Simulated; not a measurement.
# Racah parameters and a test of spherical symmetry for the screened Mn d interaction in cubic KMnF₃

A many-body model of the Mn d shell needs a full table of Coulomb elements, yet most programs accept only two or three parameters and rebuild the table as if the ion were a spherical atom. The question here is whether the screened interaction in KMnF₃ permits this. Three elements from a constrained-RPA calculation fix Racah's A, B and C, and other elements of the same calculation test what follows from them.

## Relations of a spherical shell

For real orbitals a and b, U(a,b) is the interaction between the densities a² and b², and J(a,b) is the self-interaction of the product density ab. We make two assumptions:

1. All five d orbitals share one radial function and have pure d angular shapes.
2. The interaction is unchanged when both electrons are rotated together about the nucleus.

The interaction can then be expanded in Legendre polynomials of the angle between the electrons. Products of two d functions contain only the orders 0, 2 and 4, so three radial integrals F⁰, F² and F⁴ remain. Racah's combinations of them are

A = F⁰ − F⁴/9

B = F²/49 − 5F⁴/441

C = 35F⁴/441

and the elements needed here are

J(x²−y²,xy) = C

J(z²,xy) = J(z²,x²−y²) = 4B + C

J(xy,xz) = J(x²−y²,xz) = 3B + C

U(m,m) = A + 4B + 3C for every orbital

U(m,m′) = U(m,m) − 2J(m,m′)

For two t₂g orbitals the last relation follows from a rotation by 45° about x, which turns xy into (xy + xz)/√2. Its self-interaction is (U + U′ + 2J)/2, and setting this equal to U gives U′ = U − 2J. Since this rotation is not a symmetry of the cube, a crystal may violate the relation.

Not every element is such a test. A threefold rotation of the cube already requires

J(x²−y²,xz) = ¾ J(z²,xy) + ¼ J(x²−y²,xy)

which is 3B + C whether or not the ion is spherical. Exchange between e_g and t₂g orbitals therefore serves to fix B and C, and the elements within each set provide the test.

## The numbers for KMnF₃

The cell is the ideal cubic perovskite, relaxed in LDA without spin polarisation. The model contains d orbitals only.

| quantity | symbol | value | unit | origin |
| --- | --- | --- | --- | --- |
| exchange element between x²−y² and xy | J(x^2-y^2,xy) | 0.379 | eV | computed [1] |
| exchange element between z² and xy | J(z^2,xy) | 0.692 | eV | computed [1] |
| direct element within one t₂g orbital | U(xy,xy) | 6.998 | eV | computed [1] |
| bare direct element within a t₂g orbital, a measure of its compactness | V(xy,xy) | 20.33 | eV | computed [1] |
| the same within an e_g orbital | V(z^2,z^2) | 20.80 | eV | computed [1] |

[1] Computed: unnamed code, constrained RPA on LDA, plane waves, PAW.

The smallest exchange element is C itself:

C = J(x²−y²,xy) = 0.379 eV

B = [J(z²,xy) − J(x²−y²,xy)]/4 = (0.692 − 0.379)/4 = 0.0782 eV

The direct element of xy then gives A:

A = U(xy,xy) − 4B − 3C = 6.998 − 4 × 0.0782 − 3 × 0.379 = 5.548 eV

Inverting Racah's definitions gives the Slater integrals:

F⁴ = 441C/35 = 441 × 0.379/35 = 4.78 eV

F² = 49B + 7C = 49 × 0.0782 + 7 × 0.379 = 6.48 eV

F⁰ = A + F⁴/9 = 5.548 + 4.78/9 = 6.08 eV

F⁴/F² = 4.78/6.48 = 0.738

The Slater-averaged Hund coupling, which is 7/5 of the mean exchange over the ten orbital pairs, is

J_S = (F² + F⁴)/14 = (6.48 + 4.78)/14 = 0.804 eV

The predictions for elements not used as input are

J(xy,xz) = 3B + C = 3 × 0.0782 + 0.379 = 0.614 eV

J(z²,x²−y²) = 4B + C = 4 × 0.0782 + 0.379 = 0.692 eV

U′(xy,xz) = U(xy,xy) − 2J(xy,xz) = 6.998 − 2 × 0.614 = 5.770 eV

U(z²,z²) = A + 4B + 3C = 5.548 + 4 × 0.0782 + 3 × 0.379 = 6.998 eV

The second and fourth return input values, as they must: a spherical ion makes these elements equal to J(z²,xy) and U(xy,xy).

| quantity | model | reference value | unit | model less reference |
| --- | --- | --- | --- | --- |
| exchange between t₂g orbitals | 0.614 | 0.602 (a) | eV | +0.012 (+2.0 %) |
| exchange between e_g orbitals | 0.692 | 0.683 (a) | eV | +0.0090 (+1.3 %) |
| direct element between t₂g orbitals | 5.770 | 5.828 (a) | eV | −0.058 (−1.0 %) |
| direct element within an e_g orbital | 6.998 | 7.018 (a) | eV | −0.020 (−0.3 %) |

(a) Full calculation, as in [1].

## Reading the misses

The references come from the same constrained-RPA calculation as the inputs. The comparison tests the spherical form, not whether an interaction near 7 eV is right for the material.

The direct element between t₂g orbitals is only 1% low, but most of it is the large common term A. The orbital dependence is carried by U − U′, which is predicted as 1.228 eV, and the same miss is about 5% of that. Of the 0.058 eV, 2 × 0.012 = 0.024 eV comes from the overestimated exchange. The remaining 0.034 eV is a failure of U′ = U − 2J among the computed elements themselves.

The close agreement of the two self-interactions conceals a cancellation. The bare element is 0.47 eV larger for e_g than for t₂g, so by this measure the e_g orbital is the more compact one, although it points at the fluorines. The screened elements differ by only 0.020 eV. Screening therefore removes about 0.45 eV more from the e_g element and almost restores the equality that the bare interaction lacks.

A difference in orbital size does not explain the exchange misses. To first order it would place the mixed e_g–t₂g elements midway between the two sets, so that one prediction came out too high and the other too low. Both are too high, by similar amounts. The larger part must come from distorted angular shapes, including tails on the fluorines, or from screening that has only cubic symmetry. These numbers do not separate the two.

The ratio F⁴/F² is well above the rough free-ion value of 0.6. An error of 1% in either exchange input changes it by about 1.3%, so departures from sphericity of the size seen here move it by only some 0.02. The cause is screening: the bare elements of the full calculation give a ratio close to 0.6, and screening lowers the smoother quadrupole part, F², by roughly a quarter but F⁴ by a tenth or less.

## Using the parameters

For a five-orbital model of this cell, the spherical form is good to about 2% in the elements tested and 5% in the t₂g splitting U − U′. In a high-spin d⁵ ion all ten orbital pairs are parallel. The exchange misses then add up to 3 × 0.012 + 0.009 ≈ 0.05 eV, in a total exchange energy of nearly 6 eV. That is harmless for estimating local-moment stability.

Optical multiplets are more demanding. Taking B from the t₂g exchange instead would lower it by about 0.004 eV. Term energies can contain B with factors of order ten, so the shift may reach some 0.04 eV, too much for assigning closely spaced lines.

The definition of J matters more than any of these errors. A t₂g-only Kanamori Hamiltonian takes J(xy,xz), computed as 0.602 eV; inserting J_S = 0.804 eV would overstate Hund's coupling by about a third.

All these values belong to the d-only orbitals and their energy window, and should not be carried into a model with explicit fluorine p orbitals. They also rest on a non-magnetic parent state, whereas real KMnF₃ has high-spin Mn²⁺. Leaving the antibonding e_g states less occupied than in the high-spin ion favours shorter Mn–F bonds, so a quantitative study of the real compound should recompute the interaction at its measured geometry.

Measured cost of this study's runs, whether or not they are used above (LDA, KMnF3, 5 atoms, cutoff 420 eV), all on 4 threads of Arm Neoverse V2, shared host:

| run | k-mesh | screening k-mesh | wall time |
| --- | --- | --- | --- |
| cell relaxation | 6×6×6 | – | 5 s |
| SCF and constrained RPA | 8×8×8 | 4×4×4 | 51 s |
